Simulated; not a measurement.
# OCH3 on Zr(0001), fcc start, 2x2 cell: work function, bands and core levels, part 3 of 5

What would XPS and UPS show for OCH3 on Zr(0001), fcc start, 2x2 cell?

DFT, PBE, plane-wave PAW, default files, scalar-relativistic.

So far, work function, upper face (eV): step 2 (the clean face) 4.16; step 3 (relaxation) 3.00.

## Step 4: Layer-resolved bands, DOS and potential

This is the main run. States are solved along the surface zone's path and weighed by where they lie along the normal, since photoemission sees the top layers. The cell holds 4 small cells, so the bands are unfolded.

Input file input.yaml:

```yaml
crystal:
  lattice:
    - [6.46, 0.0, 0.0]
    - [3.23, 5.5945241084, 0.0]
    - [0.0, 0.0, 25.705]
  atoms:
    - { symbol: H, position: [0.3514156433, 0.0876674342, 0.7121057093] }
    - { symbol: H, position: [0.0608881403, 0.3514317287, 0.7120979248] }
    - { symbol: H, position: [0.087652196, 0.0609033341, 0.7120925962] }
    - { symbol: C, position: [0.1666634844, 0.1666653227, 0.6977682843] }
    - { symbol: O, position: [0.1667064775, 0.1666596021, 0.6415239757] }
    - { symbol: Zr, position: [-0.0014344162, -0.0015985171, 0.5925058555] }
    - { symbol: Zr, position: [0.5030399021, -0.0014369231, 0.5925104444] }
    - { symbol: Zr, position: [-0.0016000793, 0.503030251, 0.5925074672] }
    - { symbol: Zr, position: [0.5000285433, 0.499996545, 0.5879796302] }
    - { symbol: Zr, position: [0.837439718, 0.3311939582, 0.4965035724] }
    - { symbol: Zr, position: [0.3312148269, 0.3313833514, 0.4965070975] }
    - { symbol: Zr, position: [0.8333499889, 0.8333298872, 0.4955261728] }
    - { symbol: Zr, position: [0.3313898551, 0.8374177733, 0.4965057988] }
    - { symbol: Zr, position: [0.0, 0.0, 0.392336121] }
    - { symbol: Zr, position: [0.5, 0.0, 0.392336121] }
    - { symbol: Zr, position: [0.0, 0.5, 0.392336121] }
    - { symbol: Zr, position: [0.5, 0.5, 0.392336121] }
    - { symbol: Zr, position: [0.833333333, 0.333333333, 0.291772029] }
    - { symbol: Zr, position: [0.333333333, 0.333333333, 0.291772029] }
    - { symbol: Zr, position: [0.833333333, 0.833333333, 0.291772029] }
    - { symbol: Zr, position: [0.333333333, 0.833333333, 0.291772029] }
kpoints:
  mp_grid: { grid: [6, 6, 1] }
scf:
  occupations: { method: fermi_dirac, width: 0.05 }
  n_extra_bands: 27
hamiltonian:
  xc: pbe
  pseudopotentials: { kind: paw }
output:
  forces: true
  write_potential: true
  volumetric_format: []
  dos:
    projected:
      site_lists:
        adsorbate: [0, 1, 2, 3, 4]
        layer_1: [5, 6, 7, 8]
        layer_2: [9, 10, 11, 12]
        layer_3: [13, 14, 15, 16]
        other_layers: [17, 18, 19, 20]
    de: 0.05
    e_range: [-30, 12]
    method: { smearing: { sigma: 0.15, scheme: gaussian } }
  eigenstates:
    kpoints:
      - [0.33333333, -0.33333333, 0.0]
      - [0.25, -0.375, 0.0]
      - [0.16666667, -0.41666667, 0.0]
      - [0.08333333, -0.45833333, 0.0]
      - [0.0, 0.5, 0.0]
      - [-0.08333333, 0.45833333, 0.0]
      # [... 29 more points ...]
      - [0.25, 0.5, 0.0]
      - [0.29166667, -0.41666667, 0.0]
    e_range: [-8.0, 4.0]
    unfold:
      supercell_matrix: [[2, 0, 0], [0, 2, 0], [0, 0, 1]]
      layers:
        axis: 3
        edges: [0.13616, 0.384167, 0.406848, 0.59703, 0.617015, 0.867716]
efield:
  axis: 3
  dipole_correction: true
```

Launch:

```
dft run input.yaml --threads 8 --pin off --max-ram 20480MiB --backend cpu --events-out ev --progress --plain --runs-dir out
```

Numbers of over 12 decimals in the logs are rounded to 6 here.

What it wrote:

```text
[...]
Crystal: 21 atoms, lattice volume = 928.995 Å³
Basis set: ecut = 420 eV, 18133 PW (Γ), exchange–correlation on 90×90×360 points (8 copies of the dense FFT grid, shifted against one another)
Bands: 130, of which v1, the nominal top of the filled ones, is band 103 counted from 1 (102 counted from 0)
Symmetry: 1 space group operations
[...]
k-points: 20 of 36 (time reversal used)
[...]
SCF iter   1: F=—  HF=-67802.613910 eV  |F-HF|=—  |Δ(HF+E_count)|=         —  Δρ=7.26e-3  dr2=1.90e1  ethr=1.77e-3  p=0.275 e·Å  D=5.36e-2 V/Å  ΔV_dip=-1.38 eV  dr2_dipole=1.13e1  V_vac-E_F(+/−)=2.86/4.25 eV  ⟨swp⟩=8.2  Hψ=11746  notcnv=0  defer=10
[...]
SCF iter   9: F=-67802.397003 eV  HF=-67802.397003 eV  |F-HF|=9.81e-9  |Δ(HF+E_count)|=   1.25e-7  Δρ=1.93e-6  dr2=5.67e-8  ethr=4.88e-11  p=0.239 e·Å  D=4.66e-2 V/Å  ΔV_dip=-1.20 eV  dr2_dipole=4.80e-9  V_vac-E_F(+/−)=3.00/4.20 eV  ⟨swp⟩=21.0  Hψ=20071  notcnv=0
[...]
SCF 1 converged in 9 iterations: F = -67802.397003 eV  dr2 = 5.67e-8
[...]
efield: sawtooth ramp at fractional position 0.9519 (kept from the solve that this one continues, or follows in the run), width 0.1000; the density the first Hamiltonian is built on has a dipole p = 0.239 e·Å; the dipole correction subtracts the counter field D = 4.66e-2 V/Å, which shifts the + side's vacuum level by -1.20 eV against the − side's; the planar-averaged density in the ramp window peaks in size at 1.9e-5 e/Å³
[...]
SCF converged after 9 iterations
Free energy (F): -67802.397003 eV
[...]
Internal energy: -67802.171635 eV  (E = F + TS)
E sigma→0 (E₀):  -67802.284319 eV
Entropy (-TS):   -0.225369 eV (-10.732 meV/atom)
Fermi energy:    3.847158 eV
Dipole field:    D = 0.046592 V/Å  (p = 0.239202 e·Å, saw-weighted, corrected)
Work function:   Φ+ = 3.0048 eV   Φ− = 4.2022 eV
[...]
--- Forces (eV/Å), atoms counted from 1 ---
  atom   1  H     -0.00695895     0.00136922    -0.00465776
  atom   2  H      0.00222419    -0.00709558    -0.00485227
  atom   3  H      0.00460731     0.00524724    -0.00451300
  atom   4  C      0.00018493     0.00040680     0.01473986
  atom   5  O     -0.00083692     0.00016694    -0.00173475
  atom   6  Zr    -0.00840702    -0.00531032     0.00051779
  atom   7  Zr     0.00946064    -0.00520411    -0.00030306
  atom   8  Zr     0.00007615     0.01042419     0.00023191
  atom   9  Zr    -0.00015017     0.00000124    -0.00301076
  atom  10  Zr    -0.00245002     0.00166550     0.00091370
  atom  11  Zr     0.00256387     0.00115759     0.00100450
  atom  12  Zr    -0.00029634     0.00003754     0.00082280
  atom  13  Zr    -0.00012003    -0.00284951     0.00099080
  atom  14  Zr     0.03209963     0.01751644    -0.54815324
  atom  15  Zr    -0.03129223     0.01906479    -0.54796358
  atom  16  Zr    -0.00078598    -0.03659600    -0.54808583
  atom  17  Zr     0.00001112     0.00000765    -0.50248069
  atom  18  Zr    -0.03614702     0.02123343     0.55367136
  atom  19  Zr     0.03650317     0.02070296     0.55374116
  atom  20  Zr     0.00005888     0.00000112     0.48555741
  atom  21  Zr    -0.00034481    -0.04194660     0.55371804
  max |Σ_I F_I| component: 1.54e-4 eV/Å
--- Band table (eV; the first three rows and the last of 20) ---
  k-point 0: bands = [... 99 lower, 3.9235, 4.0932, 4.3632, 4.4546, 4.5136, 4.5137, 4.6556, 4.6557, ... 23 higher]
  k-point 1: bands = [... 99 lower, 3.9173, 4.0491, 4.1770, 4.2202, 4.2907, 4.3129, 4.4594, 4.4943, ... 23 higher]
  k-point 2: bands = [... 99 lower, 3.7257, 3.8023, 3.8674, 3.9002, 3.9508, 3.9737, 4.0857, 4.1720, ... 23 higher]
  k-point 19: bands = [... 99 lower, 3.4968, 3.5245, 3.5666, 3.6724, 3.7079, 3.8103, 3.8690, 3.9827, ... 23 higher]
```

Run time: 2.6 min. Hardware: 8 threads of Arm Neoverse V2, shared host; peak memory 7.3 GiB.

This step gave:

```
Fermi energy                                   : 3.847 eV
share of occupied states in no projected shell : 0.0075 of the occupied states in the window
DOS at the Fermi level                         : 27.21 states/eV/cell
```

A(k,E), total over k along the path and E. Zero: Fermi level.

Ten even steps from '_' (0.0 eV⁻¹) to '@' (10.6 eV⁻¹), each cell a mean:
```
......____..--++++--::::....::--====::....::------::........
____..::--::..::==**%%##########==::::::====--------::..____
......::::::::::::--++%%@@@@**==----------::::::::----::....
====----------::--==++------==++==::::::::........::::--====
======::......::----::::::::::--------::............----====
::::----====------::....__....::----::..............::----::
==========++==::..________________::----::::::....::::::--==
++==--::....::..______________________..::::::::::::::====++
::::====::::..::..________________..::::::........::------::
______..::..__......____________..::....::--------==--..____
__________......__......__....::..__....::--------..________
____________......__..::::::..____........__________________
______________......____________..__..______________________
________________..__....__......__..________________________
__________________..____..____....__________________________
__________________..::......::..____________________________
________________________....________________________________
____________________________________________________________
____________________________________________________________
____________________________________________________________
____________________________________________________________
____________________________________________________________
```
Columns: k along the path (Å⁻¹) from 0 to 3.07; rows upwards: E (eV) from -7.7 to 1.82.

A(k,E), top over k along the path and E. Zero: Fermi level.

Ten even steps from '0' (0.00 eV⁻¹) to '9' (0.84 eV⁻¹), each cell a mean:
```
110001453111111122111222221111
112232124433333432122322222211
222211122233333323322233333322
222211123433233443233321222332
433311123457876533332222222234
222344334344334343211100011122
221223421000000011221110011112
100001100000000000001111111111
011100110000000001111110111110
000000001100000011101111111000
000000000110001110000000000000
000000000011111000000000000000
000000000000000000000000000000
000000000000000000000000000000
000000000101110010001000001100
999999988887778888999999999999
111111100000100001111111111111
000000000000000000000000000000
000000000000000000000000000000
000000000000000000000000000000
000000000000000000000000000000
000000000000000000000000000000
```
Columns: k along the path (Å⁻¹) from 0 to 3.07; rows upwards: E (eV) from -7.7 to 1.82.

A(k,E), middle over k along the path and E. Zero: Fermi level.

Values in eV⁻¹, 12 rows by 16 columns, each cell a mean:
```
0.65 0.83 0.97 1.36 2.42 2.50 2.11 2.22 2.52 1.66 1.23 1.60 1.51 1.27 0.82 0.64
0.68 0.84 1.10 1.28 1.35 2.53 3.62 3.34 1.93 1.50 1.66 1.33 1.20 1.29 1.02 0.71
1.57 1.58 1.18 1.05 1.42 1.21 0.67 0.83 1.43 1.17 0.71 0.49 0.49 0.80 1.57 1.56
2.55 2.05 2.09 1.78 0.98 0.29 0.15 0.18 0.51 1.24 1.37 1.25 1.26 1.29 1.50 2.54
1.95 2.10 1.30 1.11 0.56 0.10 0.07 0.08 0.17 0.78 1.06 0.91 0.79 1.07 2.02 1.92
0.12 0.22 0.95 0.65 0.69 0.74 0.35 0.51 0.87 0.61 1.00 1.79 1.99 1.72 0.63 0.13
0.03 0.04 0.11 0.61 0.51 0.43 0.74 0.59 0.42 0.63 0.63 0.20 0.15 0.10 0.05 0.04
0.02 0.02 0.02 0.09 0.58 0.46 0.48 0.48 0.52 0.44 0.05 0.04 0.04 0.03 0.02 0.02
0.03 0.03 0.04 0.05 0.13 0.62 0.65 0.66 0.42 0.07 0.05 0.05 0.05 0.05 0.04 0.03
0.01 0.01 0.01 0.01 0.02 0.04 0.08 0.06 0.02 0.01 0.01 0.01 0.01 0.01 0.01 0.01
0.01 0.01 0.01 0.01 0.01 0.01 0.01 0.01 0.01 0.01 0.01 0.01 0.01 0.01 0.01 0.01
0.00 0.00 0.00 0.00 0.01 0.01 0.01 0.01 0.01 0.01 0.00 0.00 0.00 0.00 0.00 0.00
```
Columns: k along the path (Å⁻¹) from 0 to 3.07; rows upwards: E (eV) from -7.7 to 1.82.

A(k,E), bottom over k along the path and E. Zero: Fermi level.

Ten even steps from '_' (0.00 eV⁻¹) to '@' (3.67 eV⁻¹), each cell a mean:
```
......____..==++++==::......::--++==--::::--==++==::........
______..::::....::++##########**--......--==------==::______
____::--::....::::::++%%@@@@**--::::::::--::::::::--==--..__
%%##**----------==****==--==++**++------::::::..::----**%%%%
**++++--......==++==----==----========--::..........::--==**
::::--==**++++==--::....____....--==::..____..........::--::
========++**++::..________________::----::..........::::--==
++==::........________________________..::--::::::::--++==++
..::--==::......__________________....::......::::------::..
______..::::__......____________..::....::------==--::______
__________..::....::..______......__..::::------::..________
____________......__..::..::::..__::....____________________
______________......____..____..::__..______________________
________________..__::......::..__..________________________
__________________..____....____..__________________________
____________________....____..______________________________
________________________..__________________________________
____________________________________________________________
____________________________________________________________
____________________________________________________________
____________________________________________________________
____________________________________________________________
```
Columns: k along the path (Å⁻¹) from 0 to 3.07; rows upwards: E (eV) from -7.7 to 1.82.

Peaks of A(k,E) at the labelled points: for each region the eleven nearest the zero at most, each over 6 % of that point's highest, less those above the energy where the solved bands run out; weight and spread sum the levels within three half widths or 0.3 eV, so near peaks share levels. Peaks of the spectral function, the first 40 of 114 rows:

| point | weight on | E (eV) | A (1/eV) | weight near the peak | rms spread of levels (eV) |
| --- | --- | --- | --- | --- | --- |
| K | total | -4.94 | 1.452 | 0.513 | 0.052 |
| K | total | -4.9 | 1.462 | 0.513 | 0.052 |
| K | total | -1.84 | 3.687 | 1.016 | 0.052 |
| K | total | -1.34 | 8.998 | 3.501 | 0.117 |
| K | total | -1.04 | 5.951 | 4.184 | 0.218 |
| K | total | -0.76 | 6.476 | 2.617 | 0.134 |
| K | total | 0.06 | 10.82 | 4.462 | 0.118 |
| K | total | 0.78 | 1.531 | 0.578 | 0.121 |
| K | total | 1 | 1.6 | 0.57 | 0.114 |
| K | total | 1.78 | 3.847 | 1.176 | 0.067 |
| K | top | -1.84 | 0.149 | 0.038 | 0.04 |
| K | top | -1.4 | 0.138 | 0.035 | 0.038 |
| K | top | -0.94 | 0.298 | 0.108 | 0.113 |
| K | top | -0.7 | 0.193 | 0.14 | 0.2 |
| K | top | -0.46 | 0.221 | 0.066 | 0.117 |
| K | top | -0.14 | 0.685 | 0.205 | 0.086 |
| K | top | 0.38 | 0.322 | 0.085 | 0.064 |
| K | top | 0.78 | 0.355 | 0.162 | 0.122 |
| K | top | 1 | 0.375 | 0.159 | 0.113 |
| K | top | 1.58 | 0.112 | 0.06 | 0.137 |
| K | middle | -1.84 | 2.534 | 0.712 | 0.051 |
| K | middle | -1.34 | 5.07 | 1.895 | 0.117 |
| K | middle | -1.02 | 3.563 | 1.546 | 0.156 |
| K | middle | -0.7 | 2.752 | 1.072 | 0.135 |
| K | middle | 0.04 | 4.084 | 1.333 | 0.108 |
| K | middle | 0.78 | 0.625 | 0.257 | 0.121 |
| K | middle | 1 | 0.704 | 0.253 | 0.113 |
| K | middle | 1.76 | 1.837 | 0.565 | 0.073 |
| K | bottom | -1.82 | 0.741 | 0.197 | 0.055 |
| K | bottom | -1.74 | 0.717 | 0.197 | 0.055 |
| K | bottom | -1.3 | 3.172 | 1.312 | 0.128 |
| K | bottom | -1.06 | 1.465 | 1.606 | 0.247 |
| K | bottom | -0.76 | 3.112 | 0.817 | 0.083 |
| K | bottom | 0.12 | 6.179 | 2.549 | 0.089 |
| K | bottom | 1.76 | 0.902 | 0.247 | 0.043 |
| Γ | total | -4.92 | 2.089 | 1.407 | 0.117 |
| Γ | total | -4.28 | 3.947 | 0.964 | 0 |
| Γ | total | -3.36 | 3.904 | 0.933 | 0 |
| Γ | total | -2.98 | 3.949 | 0.95 | 0.022 |
| Γ | total | -0.3 | 4.025 | 1.803 | 0.142 |

The DOS has structure finer than the step of the table below, so its rows give means over 1 eV, whole bins alone (the curve runs from -29.5 to 1.52 eV). Peaks (eV: height): total -27.2: 87.4, -26.8: 101, -0.8: 28.8, 0.9: 34.4; Zr 4d -1.9: 20.5, -0.8: 25.2, 0.2: 25.3, 0.9: 30.1; Zr 5s -4.0: 2.99, -3.2: 5.23, -2.7: 6.59, -0.8: 2.40; O 2p -13.8: 0.811, -8.4: 6.44, -4.9: 6.43; Zr 5p* -21.9: 0.342, -8.3: 0.349, -0.7: 1.12, 1.0: 2.17.

* holds the states left over by the projection beside any projected weight of its own. The DOS by E, zero at the Fermi level; means over each step; 7 of 10 lines; values in states/eV/cell:

```csv
E (eV),total,Zr 4d,Zr 5s,O 2p,Zr 5p*,C 2p,H 1s
-28,1.12,0.0114,0.00876,0.00346,0,0.00276,7.0e-4
-27,76.6,0.670,0.478,0.0361,0,0.00788,0.00235
-26,18.3,0.0815,0.0296,8.4e-4,0,1.4e-4,2.4e-5
-25,0,0,0,0,0,0,0
-24,0,0,0,0,0,0,0
-23,0,0,0,0,0,0,0
-22,2.00,0.0742,0.0442,0.0472,0.0956,0.156,0.0642
-21,0.00461,1.7e-4,1.0e-4,1.1e-4,2.2e-4,3.6e-4,1.5e-4
-20,0,0,0,0,0,0,0
-19,0,0,0,0,0,0,0
-18,0,0,0,0,0,0,0
-17,0,0,0,0,0,0,0
-16,0,0,0,0,0,0,0
-15,0,0,0,0,0,0,0
-14,1.96,0.0311,0.00913,0.222,0.0102,0.0749,0.582
-13,0.0422,6.7e-4,2.0e-4,0.00479,2.2e-4,0.00161,0.0126
-12,0,0,0,0,0,0,0
-11,0,0,0,0,0,0,0
-10,0,0,0,0,0,0,0
-9,0.680,0.0346,0.0186,0.320,0.0137,0.204,0.0785
-8,5.32,0.192,0.0859,1.88,0.106,2.11,0.915
-7,0,0,0,0,0,0,0
-6,2.5e-4,0,2.4e-4,0,0,0,0
-5,4.78,0.420,0.898,2.09,0.0691,0.594,0.708
-4,2.29,0.181,2.01,0.0248,0.0668,0.00380,0.00384
-3,8.33,3.92,4.15,0.0362,0.207,0.00523,0.00315
-2,18.6,14.9,3.24,0.0822,0.406,0.0126,0.00739
-1,22.6,20.1,1.61,0.0495,0.791,0.00719,0.0101
0,24.1,20.7,1.82,0.0363,1.45,0.0114,0.0363
1,28.1,24.4,1.56,0.103,1.97,0.0113,0.0433
```

Simulated valence spectra by photon energy, shown to 13 eV, since a deeper line would dwarf them at some energies; the 100 % can be that line's tail at the edge; this run's widths, added to any smearing of the DOS itself: Gaussian 0.35 eV, Lorentzian 0.05 eV plus 0.03 an eV of depth. Intensity against binding energy, zero at the Fermi level; values in % of the maximum within 13 eV:

```csv
binding energy (eV),21.2 eV,100 eV,600 eV,1486.7 eV,5414.7 eV
-1.0,0.762,0.203,0.912,1.12,1.94
-0.5,1.90,0.310,2.06,2.29,3.18
0.0,45.5,3.58,45.7,46.3,48.0
0.5,78.8,6.42,79.1,79.8,83.3
1.0,94.3,7.24,94.2,94.0,90.0
1.5,64.9,5.39,65.1,65.6,67.1
2.0,73.0,8.39,74.5,77.0,98.6
2.5,46.1,7.16,49.3,54.3,95.0
3.0,14.8,4.64,18.0,22.8,62.7
3.5,4.39,3.69,6.54,10.1,39.2
4.0,2.78,5.17,4.24,7.31,33.0
4.5,8.18,25.0,4.16,5.42,21.1
5.0,27.7,88.0,8.78,7.48,18.3
5.5,3.55,10.6,1.57,1.81,4.98
6.0,1.07,2.82,0.738,1.07,2.86
6.5,0.876,2.18,0.634,0.981,2.59
7.0,1.18,2.93,0.657,0.991,2.57
7.5,2.84,7.05,0.906,1.14,2.76
8.0,19.4,47.5,3.41,2.56,4.43
8.5,30.7,82.4,5.92,4.12,6.49
9.0,4.49,12.4,1.32,1.47,3.35
9.5,1.27,3.49,0.734,1.16,3.04
10.0,0.631,1.82,0.648,1.15,3.12
10.5,0.388,1.24,0.642,1.19,3.27
11.0,0.268,1.02,0.669,1.26,3.47
11.5,-,1.01,0.725,1.36,3.72
12.0,-,1.22,0.824,1.50,4.04
12.5,-,1.92,1.04,1.74,4.53
```

(Continued in part 4 of 5.)

[Logs are printed without paths, hosts, clocks, repeated set-up lines and the standing remarks that a program may print on its own settings, such as how far it seeks lower states.]

[Hosts, paths, dates, database ids (printed as entryN), source tags and the programs' standing remarks are cut or masked in the printed files.]

[Maps of the electrostatic potential energy from the program leave out the sawtooth potential of an applied field or a dipole correction, so their vacuum need not be flat; work functions include it.]
